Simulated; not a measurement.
**What other settings do to the phonons of (GaAs)1(ZnS)2 [001] superlattice, started as zinc blende**

Which inputs matter for the phonons of (GaAs)1(ZnS)2 [001] superlattice, started as zinc blende, and which break the run?

Main program and level: unnamed code; DFT PBE, scalar-relativistic, plane waves, PAW.

The structure was built from a prototype and need not be the compound's stable phase.

### 1. Starting point

It takes space group Imm2 (No. 44, orthorhombic). The conventional cell has a = 3.952 Å, b = 3.973 Å, c = 16.446 Å, α = 90.00°, β = 90.00°, γ = 90.00°. Nearest to As lie 2 Ga at 2.40 Å and 2 Zn at 2.42 Å. Ga has 2 As at 2.40 Å and 2 S at 2.46 Å nearest. S has 4 Zn at 2.35 to 2.42 Å nearest. S has 2 Zn at 2.40 Å and 2 Ga at 2.46 Å nearest. Nearest to Zn lie 2 S at 2.42 Å and 2 As at 2.42 Å. Nearest to Zn lie 4 S at 2.35 to 2.40 Å. Farther neighbours and most contacts between anions are not listed.

### 2. Zone-centre response

The cell comes from relaxations at this level that are not shown. The zone centre is the only wavevector solved here; it holds the modes that light can see, as far as symmetry allows. The response to a homogeneous field gives the Born charges and the dielectric tensor, and its change with displacement the Raman tensors.

input.yaml reads:

```yaml
crystal:
  lattice:
    - [2.7943581249, 2.7943581249, 0.0]
    - [-2.809039948, 2.809039948, 0.0]
    - [2.8016990365, -0.0073409116, 8.22301157]
  atoms:
    - { symbol: As, position: [0.4157936958, 0.0842063042, 0.1684126083] }
    - { symbol: Ga, position: [-0.0009199156, 0.0009199156, 0.0018398311] }
    - { symbol: S, position: [0.7467155242, 0.7532844758, 0.5065689517] }
    - { symbol: S, position: [0.0869207724, 0.4130792276, 0.8261584553] }
    - { symbol: Zn, position: [0.3314049179, 0.6685950821, 0.3371901641] }
    - { symbol: Zn, position: [0.6700850053, 0.3299149947, 0.6598299894] }
kpoints:
  mp_grid: { grid: [8, 8, 8] }
hamiltonian:
  xc: pbe
scf:
  occupations: { method: fixed }
output:
  eigenvalues: true
phonons:
  method: dfpt
  dielectric: true
  rigid_motions: translations
  raman: true
```

Launch:

```console
$ dft run input.yaml --threads 8 --pin off --max-ram 14336MiB --backend cpu --events-out ev --progress --plain --runs-dir out
```

Numbers of over 12 decimals in the logs are rounded to 6 here.

Log:

```text
Warning: crystal.symmetry: narrowed to the stabiliser of the run's FFT grids — unitary ops 4 → 1. A phonons.method: dfpt run fills in the rows of the dynamical matrix that it does not solve by its symmetry operations, which is exact only for operations that map its FFT grids onto themselves: filled in by any other, the frequencies could depend on the order in which like atoms are typed, or, by more than the grids' own error, on where the crystal sits among the grids' points. Excluded: 3 operations. The run can therefore solve more perturbations, solve them on more k-points, or both, and cost more. [rest of the remark cut]
Engine: dft, x86_64-unknown-linux-gnu
Pseudopotentials: kind: paw
Pseudopotential: As, paw, valence charge 15, recommended cutoff 420 eV (normal), As.paw
Pseudopotential: Ga, paw, valence charge 13, recommended cutoff 420 eV (normal), Ga.paw
Pseudopotential: S, paw, valence charge 6, recommended cutoff 420 eV (normal), S.paw
Pseudopotential: Zn, paw, valence charge 12, recommended cutoff 420 eV (normal), Zn.paw
Functional definition: PBE
  parameter kappa = 0.804
  parameter beta = 0.066725
  exchange = pbe_x(kappa = kappa, mu = beta*pi^2/3)
  correlation = pbe_c(beta = beta)
Crystal: 6 atoms, lattice volume = 129.092 Å³
Basis set: ecut = 420 eV, 2551 PW (Γ), exchange–correlation on 54×54×120 points (8 copies of the dense FFT grid, shifted against one another)
Bands: 39, of which v1, the nominal top of the filled ones, is band 32 counted from 1 (31 counted from 0)
Symmetry: 4 space group operations
k-points: 260 of 512 (irreducible under 1 space group operation, time reversal used)
Non-local potential: As, projectors of the file, l = 0: 2, l = 1: 2, l = 2: 3, l = 3: 1
Non-local potential: Ga, projectors of the file, l = 0: 2, l = 1: 2, l = 2: 3, l = 3: 1
Non-local potential: S, projectors of the file, l = 0: 2, l = 1: 2, l = 2: 2
Non-local potential: Zn, projectors of the file, l = 0: 2, l = 1: 2, l = 2: 3, l = 3: 1
PAW form: soft (Blöchl's): semilocal exchange-correlation on the pseudo side does not see the compensation charge
PAW one-centre angular grid: As, 590 points (default); XC on 64 Gauss nodes
PAW one-centre angular grid: Ga, 590 points (default); XC on 64 Gauss nodes
PAW one-centre angular grid: S, 110 points (default); XC on 64 Gauss nodes
PAW one-centre angular grid: Zn, 590 points (default); XC on 64 Gauss nodes
Initial density: superposition of atomic densities (neutral atoms: chi_scale 0, normalization atom), corrected by the library's trained network
Initial wavefunctions: pseudopotential atomic-orbital guess
Functional: x = pbe(κ = 0.804, μ = 0.219515), c = pbe(β = 0.066725)
SCF iter   1: F=—  HF=-17084.874137 eV  |F-HF|=—  |Δ(HF+E_count)|=         —  Δρ=1.36e-3  dr2=5.82e-3  ethr=1.77e-3  ⟨swp⟩=5.0  Hψ=36675  notcnv=0  defer=1281
preconditioner: auto → Resta (q_TF=auto, 2.427 Å⁻¹)  ε∞=5.2  [insulator: Δε(μ)=0.455 eV  Ē_g=11.752 eV  n_scr=34 (ndim 8)  ℏωp=24.0 eV  f_vac=0.051  ε∞_Penn≈5.2]
SCF iter   2: F=—  HF=-17084.871869 eV  |F-HF|=—  |Δ(HF+E_count)|=   2.27e-3  Δρ=7.60e-4  dr2=1.62e-3  ethr=9.09e-6  ⟨swp⟩=2.2  Hψ=19820  notcnv=0  defer=1300
SCF iter   3: F=—  HF=-17084.871761 eV  |F-HF|=—  |Δ(HF+E_count)|=   1.08e-4  Δρ=4.88e-4  dr2=2.74e-4  ethr=2.54e-6  ⟨swp⟩=2.0  Hψ=18496  notcnv=0  defer=1300
SCF iter   4: F=—  HF=-17084.871551 eV  |F-HF|=—  |Δ(HF+E_count)|=   2.10e-4  Δρ=1.74e-4  dr2=5.35e-5  ethr=4.28e-7  ⟨swp⟩=2.0  Hψ=18152  notcnv=0  defer=1259
SCF iter   5: F=—  HF=-17084.871569 eV  |F-HF|=—  |Δ(HF+E_count)|=   1.80e-5  Δρ=1.22e-4  dr2=1.48e-5  ethr=8.37e-8  ⟨swp⟩=2.0  Hψ=17976  notcnv=0  defer=486
SCF iter   6: F=—  HF=-17084.871561 eV  |F-HF|=—  |Δ(HF+E_count)|=   7.90e-6  Δρ=5.10e-5  dr2=3.29e-6  ethr=2.31e-8  ⟨swp⟩=2.0  Hψ=17976  notcnv=0  defer=484
SCF iter   7: F=—  HF=-17084.871561 eV  |F-HF|=—  |Δ(HF+E_count)|=   2.05e-7  Δρ=2.23e-5  dr2=5.28e-7  ethr=5.14e-9  ⟨swp⟩=2.0  Hψ=17976  notcnv=0  defer=484
SCF iter   8: F=—  HF=-17084.871562 eV  |F-HF|=—  |Δ(HF+E_count)|=   3.82e-7  Δρ=8.03e-6  dr2=1.02e-7  ethr=8.25e-10  ⟨swp⟩=2.0  Hψ=16676  notcnv=0  defer=484
SCF iter   9: F=—  HF=-17084.871562 eV  |F-HF|=—  |Δ(HF+E_count)|=   8.81e-8  Δρ=2.82e-6  dr2=1.27e-8  ethr=1.59e-10  ⟨swp⟩=2.0  Hψ=16676  notcnv=0  defer=484
SCF iter  10: F=—  HF=-17084.871562 eV  |F-HF|=—  |Δ(HF+E_count)|=   1.44e-8  Δρ=1.51e-6  dr2=2.32e-9  ethr=1.99e-11  ⟨swp⟩=2.0  Hψ=15284  notcnv=0  defer=484
SCF iter  11: F=—  HF=-17084.871562 eV  |F-HF|=—  |Δ(HF+E_count)|=  5.82e-10  Δρ=1.05e-6  dr2=1.03e-9  ethr=3.62e-12  ⟨swp⟩=2.0  Hψ=14582  notcnv=0  defer=484
SCF iter  12: F=—  HF=-17084.871562 eV  |F-HF|=—  |Δ(HF+E_count)|=  4.73e-11  Δρ=4.32e-7  dr2=2.29e-10  ethr=1.60e-12  ⟨swp⟩=2.0  Hψ=14255  notcnv=0  defer=484
SCF iter  13: F=-17084.871562 eV  HF=-17084.871562 eV  |F-HF|=0.00e0  |Δ(HF+E_count)|=  1.16e-10  Δρ=1.12e-7  dr2=1.77e-11  ethr=1.00e-12  ⟨swp⟩=11.6  Hψ=60897  notcnv=0
SCF 1 converged in 13 iterations: F = -17084.871562 eV  dr2 = 1.77e-11
  greatest PAW one-centre occupation: 0.999 electrons in one spin orbital (limit 2), on the As atom at site 0 (counted from 0), in its partial waves of l = 2
NSCF: frozen V_eff on 4 k-points
DFPT response loops at Γ: preconditioner auto → Resta (q_TF=auto, 2.427 Å⁻¹)  ε∞=12.2 (no band partly filled); β = 1.00, the filter's whole step (`scf.mixing.beta` (0.50) is not read by the response loops at its default; to damp them type it under 1.00, their step now; it binds the ground state too); Broyden in place of MSR1
── the response to a field inside a basis, on 10×10×8 k-points: an SCF that follows is theirs, and a resumed run solves both again ──
Bands: 33, of which v1, the nominal top of the filled ones, is band 32 counted from 1 (31 counted from 0)
k-points: 400
Initial density: handed on by an earlier stage of this run
Initial wavefunctions: pseudopotential atomic-orbital guess (no wavefunctions were taken with the density)
Eigensolver: Dense (400 Hₖ)
SCF iter   1: F=—  HF=-17084.808014 eV  |F-HF|=—  |Δ(HF+E_count)|=         —  Δρ=3.25e-4  dr2=5.39e-5  ethr=1.00e-1
preconditioner: auto → Resta (q_TF=auto, 2.427 Å⁻¹)  ε∞=6.9  [insulator: Δε(μ)=0.459 eV  Ē_g=9.855 eV  n_scr=34 (ndim 8)  ℏωp=24.0 eV  f_vac=0.050  ε∞_Penn≈6.9]
SCF iter   2: F=—  HF=-17084.808040 eV  |F-HF|=—  |Δ(HF+E_count)|=   2.68e-5  Δρ=1.70e-4  dr2=1.55e-5  ethr=8.42e-8
SCF iter   3: F=—  HF=-17084.808053 eV  |F-HF|=—  |Δ(HF+E_count)|=   1.28e-5  Δρ=7.65e-5  dr2=4.33e-6  ethr=2.43e-8
SCF iter   4: F=—  HF=-17084.808051 eV  |F-HF|=—  |Δ(HF+E_count)|=   2.10e-6  Δρ=1.51e-5  dr2=3.29e-7  ethr=6.77e-9
SCF iter   5: F=—  HF=-17084.808051 eV  |F-HF|=—  |Δ(HF+E_count)|=   2.60e-7  Δρ=5.86e-6  dr2=6.84e-8  ethr=5.15e-10
SCF iter   6: F=—  HF=-17084.808051 eV  |F-HF|=—  |Δ(HF+E_count)|=   3.59e-8  Δρ=2.04e-6  dr2=1.03e-8  ethr=1.07e-10
SCF iter   7: F=—  HF=-17084.808051 eV  |F-HF|=—  |Δ(HF+E_count)|=   9.03e-9  Δρ=1.24e-6  dr2=1.48e-9  ethr=1.61e-11
SCF iter   8: F=—  HF=-17084.808051 eV  |F-HF|=—  |Δ(HF+E_count)|=   2.06e-9  Δρ=7.94e-7  dr2=4.98e-10  ethr=2.31e-12
SCF iter   9: F=-17084.808051 eV  HF=-17084.808051 eV  |F-HF|=4.00e-11  |Δ(HF+E_count)|=  2.40e-10  Δρ=2.50e-7  dr2=5.38e-11  ethr=1.00e-12
SCF 1 converged in 9 iterations: F = -17084.808051 eV  dr2 = 5.38e-11
DFPT response loops at Γ: preconditioner auto → Resta (q_TF=auto, 2.427 Å⁻¹)  ε∞=11.4 (no band partly filled); β = 1.00, the filter's whole step (`scf.mixing.beta` (0.50) is not read by the response loops at its default; to damp them type it under 1.00, their step now; it binds the ground state too); Broyden in place of MSR1
DFPT response loops at Γ: mixed as the last ones told, above
WARN: field response: ε∞ stands inside a basis, on 10×10×8 points; the force constants stand on the 8×8×8 k-mesh, whose period is 9.09 times the interband length at k = (0.0000, 0.0000, 0.0000), direct gap 0.549 eV, under 14: take them and everything formed from them as unconverged, and compare with a denser kpoints.mp_grid
SCF converged after 13 iterations
Free energy (F): -17084.871562 eV
Harris-Foulkes:  -17084.871562 eV  (|F-HF|=0.00e0)
Internal energy: -17084.871562 eV  (E = F + TS)
E sigma→0 (E₀):  -17084.871562 eV
Fermi energy:    6.894383 eV
--- Per-component energies (eV) ---
  E_band       = -332.477228
  E_kinetic    = 693.010961
  E_local      = -8498.389143  (includes V_loc(G=0)·N_el)
  E_nonlocal   = 1039.587173
  E_hartree    = 3916.267458
  E_xc         = -615.750095
  E_vxc        = -414.513696  (∫ρ·V_xc dr)
  E_paw        = -8681.475133  (= ΣΔE_a)
  E_vpaw       = -984.706421  (= ΣTr[D̂ρ^β])
  E_aug_tail   = -0.000833  (compensation charges beyond the density's cutoff)
  E_ewald      = -4938.121949
  E_smearing   = -0.000000  (= −TS)
  E_closure    = 0.000000  (closes the sum)
  Σ components = -17084.871562   (vs F -17084.871562, Δ=0.00e0)
--- Band table (eV; the first three rows and the last of 260) ---
  k-point 0: bands = [... 28 lower, 4.5139, 5.9981, 6.2004, 6.7471, 7.2963, 8.9207, 9.1657, 9.9277, ... 3 higher]
  k-point 1: bands = [... 28 lower, 4.5801, 5.7519, 6.1559, 6.7125, 7.5268, 8.8766, 9.2063, 9.9355, ... 3 higher]
  k-point 2: bands = [... 28 lower, 4.7353, 5.2608, 6.0385, 6.6276, 7.9430, 8.8222, 9.2506, 10.0404, ... 3 higher]
  k-point 259: bands = [... 28 lower, 3.3339, 3.4895, 4.3360, 4.4845, 8.8502, 9.1089, 10.1546, 10.4161, ... 3 higher]
--- Phonons (Γ-DFPT): 18 representative perturbations + reference, on 260 of 512 k-points (Σ response iterations 63) ---
  ASR residual: 8.503e-5 → 0.000e0 eV/Å²; symmetrization residual: 5.093e-6 eV/Å²
  The last average, over the group as it would stand without the narrowing to the FFT grids, took up to 3.036e-5 eV/Å² of the zone centre's force constants
  ASR residual per site (eV/Å²): 5.90e-5 7.33e-5 5.26e-5 7.43e-5 2.80e-5 8.50e-5
  Γ frequencies (cm⁻¹): 0.00 0.00 0.00 70.20 75.30 79.49 80.44 152.61 174.74 218.51 230.98 246.88 251.84 255.77 261.60 285.24 288.67 308.57
  ε∞ (high-frequency dielectric tensor):
        8.642434     0.077116    -0.000000
        0.077116     8.642434     0.000000
       -0.000000     0.000000     7.835560
  ε⁰ (static dielectric tensor: ions relaxed, cell fixed):
       13.255124    -0.856245    -0.000000
       -0.856245    13.255124     0.000000
       -0.000000     0.000000    11.414013
  ε⁰ − ε∞ (ionic part):
        4.612690    -0.933360    -0.000000
       -0.933360     4.612690     0.000000
       -0.000000     0.000000     3.578453
  softest optical mode at Γ: 70.20 cm⁻¹; the repairs (sum rule, projections) moved no ω² at Γ by more than (2.56 cm⁻¹)²
  Born effective charges Z* (e; rows j = field, columns β = displacement):
    site 0:
        -1.70379   -0.15849    0.00000
        -0.15849   -1.70379   -0.00000
         0.00000   -0.00000   -1.52204
    site 1:
         2.61674   -0.05963   -0.00000
        -0.05963    2.61674    0.00000
        -0.00000    0.00000    1.97084
    site 2:
        -2.34726    0.08499    0.00000
         0.08499   -2.34726   -0.00000
         0.00000   -0.00000   -2.40007
    site 3:
        -2.56884    0.30915    0.00000
         0.30915   -2.56884   -0.00000
         0.00000   -0.00000   -2.39384
    site 4:
         1.87912   -0.12496   -0.00000
        -0.12496    1.87912    0.00000
        -0.00000    0.00000    1.93184
    site 5:
         2.12403   -0.05105    0.00000
        -0.05105    2.12403   -0.00000
         0.00000   -0.00000    2.41328
  Z* charge neutrality: 1.572e-2 e pre-enforcement
  solved inside a basis spanned on kpoints, on 10×10×8 k-points transformed towards the longest dipole: ε∞ is read to err by 4.9e-2, Z* by 2.7e-2 e (field_mesh: kpoints solves on kpoints); Z* is corrected for what the basis lacks
  Raman tensors (in the event stream and the table raman_tensors.tsv): an entry may err by 1.7e1 Å², one of the second-order susceptibility by 3.2e1 pm/V (basis, points and sum rule); their sum over the sites missed zero by 3.003e-3 Å² ahead of its enforcement
  optical modes at Γ without the LO–TO term, one row a degenerate level:
      ω (cm⁻¹)  modes    IR ((D/Å)²/amu)  static Raman (Å⁴/amu)  depolarisation
         70.20      1             0.0050                 0.2041           0.750
         75.30      1             0.0005                 5.0884           0.750
         79.49      1             0.1964                19.1629           0.750
         80.44      1             0.0098                 0.5762           0.750
        152.61      1             0.0932                52.2673           0.647
        174.74      1             0.4364               869.4030           0.070
        218.51      1            12.1504                 0.0038           0.750
        230.98      1             8.9454                42.4824           0.750
        246.88      1             4.6145               335.0557           0.190
        251.84      1             0.1117                59.0018           0.750
        255.77      1             0.4531                43.7193           0.750
        261.60      1             8.1174               157.9106           0.198
        285.24      1             3.7824                46.2098           0.750
        288.67      1             3.9462                74.5069           0.750
        308.57      1             0.3781              1068.6832           0.093
  optical modes at Γ + LO–TO along q̂ = [1.0000, 0.0000, 0.0000]:
      ω (cm⁻¹)  modes    IR ((D/Å)²/amu)  static Raman (Å⁴/amu)  depolarisation
         70.22      1             0.0028                 0.2054           0.750
         75.30      1             0.0005                 4.9893           0.750
         80.15      1             0.1124                17.3328           0.750
         80.56      1             0.0219                 5.9819           0.750
        152.61      1             0.0932                52.2673           0.647
        174.74      1             0.4364               869.4030           0.070
        224.68      1            10.7817                25.6596           0.750
        246.88      1             4.6145               335.0557           0.190
        250.45      1             1.1830                19.4884           0.750
        252.97      1             0.9045                43.7054           0.750
        259.23      1             2.1688                43.5729           0.750
        261.60      1             8.1174               157.9106           0.198
        286.84      1             3.8810                54.8312           0.750
        308.57      1             0.3781              1068.6832           0.093
        310.01      1            10.5443               240.1129           0.750
  optical modes at Γ + LO–TO along q̂ = [0.0000, 1.0000, 0.0000]:
      ω (cm⁻¹)  modes    IR ((D/Å)²/amu)  static Raman (Å⁴/amu)  depolarisation
         70.22      1             0.0028                 0.2054           0.750
         75.30      1             0.0005                 4.9893           0.750
         80.15      1             0.1124                17.3328           0.750
         80.56      1             0.0219                 5.9819           0.750
        152.61      1             0.0932                52.2673           0.647
        174.74      1             0.4364               869.4030           0.070
        224.68      1            10.7817                25.6596           0.750
        246.88      1             4.6145               335.0557           0.190
        250.45      1             1.1830                19.4884           0.750
        252.97      1             0.9045                43.7054           0.750
        259.23      1             2.1688                43.5729           0.750
        261.60      1             8.1174               157.9106           0.198
        286.84      1             3.8810                54.8312           0.750
        308.57      1             0.3781              1068.6832           0.093
        310.01      1            10.5443               240.1129           0.750
  optical modes at Γ + LO–TO along q̂ = [0.0000, 0.0000, 1.0000]:
      ω (cm⁻¹)  modes    IR ((D/Å)²/amu)  static Raman (Å⁴/amu)  depolarisation
         70.20      1             0.0050                 0.2041           0.750
         75.30      1             0.0005                 5.0884           0.750
         79.49      1             0.1964                19.1629           0.750
         80.44      1             0.0098                 0.5762           0.750
        152.97      1             0.0294                52.2403           0.703
        176.22      1             0.1381               922.6903           0.080
        218.51      1            12.1504                 0.0038           0.750
        230.98      1             8.9454                42.4824           0.750
        251.44      1             0.1889               502.0121           0.250
        251.84      1             0.1117                59.0018           0.750
        255.77      1             0.4531                43.7193           0.750
        285.24      1             3.7824                46.2098           0.750
        288.67      1             3.9462                74.5069           0.750
        299.88      1             6.1252               667.9869           0.166
        315.57      1             7.1579               525.0920           0.087
```

The job ended after 19 min (8 threads of Intel Xeon 6975P-C (Granite Rapids), shared host; peak memory 7.8 GiB).

Reading the cycles: dr2 is the Hartree energy of the density residual (eV), the measure of convergence; HF is the Harris–Foulkes estimate of the energy, which meets the free energy F at convergence.

Numbers from this step:

```yaml
gap_on_the_k_mesh: 0.4019 eV
volume_per_atom: 21.52 Å³
sum_rule_residual_before_enforcement: 8.50e-5 eV/Å²
miss_of_the_charge_sum_rule: 0.01572 e
estimated_error_of_the_dielectric_tensor: 0.04867
estimated_error_of_the_born_charges: 0.02720 e
point_group: mm2
highest_optical_mode_at_the_zone_centre_no_lo_to_term: 308.6 cm⁻¹
lowest_optical_zone_centre_mode: 70.2 cm⁻¹
mean_high_frequency_dielectric_constant: 8.373
largest_born_charge_third_of_the_trace: -2.510 e
mean_static_dielectric_constant: 12.64
top_of_the_zone_centre_spectrum_with_the_field: 315.6 cm⁻¹
```

(Part 1 of 2 ends here.)

[Logs are printed without paths, hosts, clocks, repeated set-up lines and the standing remarks that a program may print on its own settings, such as how far it seeks lower states.]

[Hosts, paths, dates, database ids (printed as entryN), source tags and the programs' standing remarks are cut or masked in the printed files.]
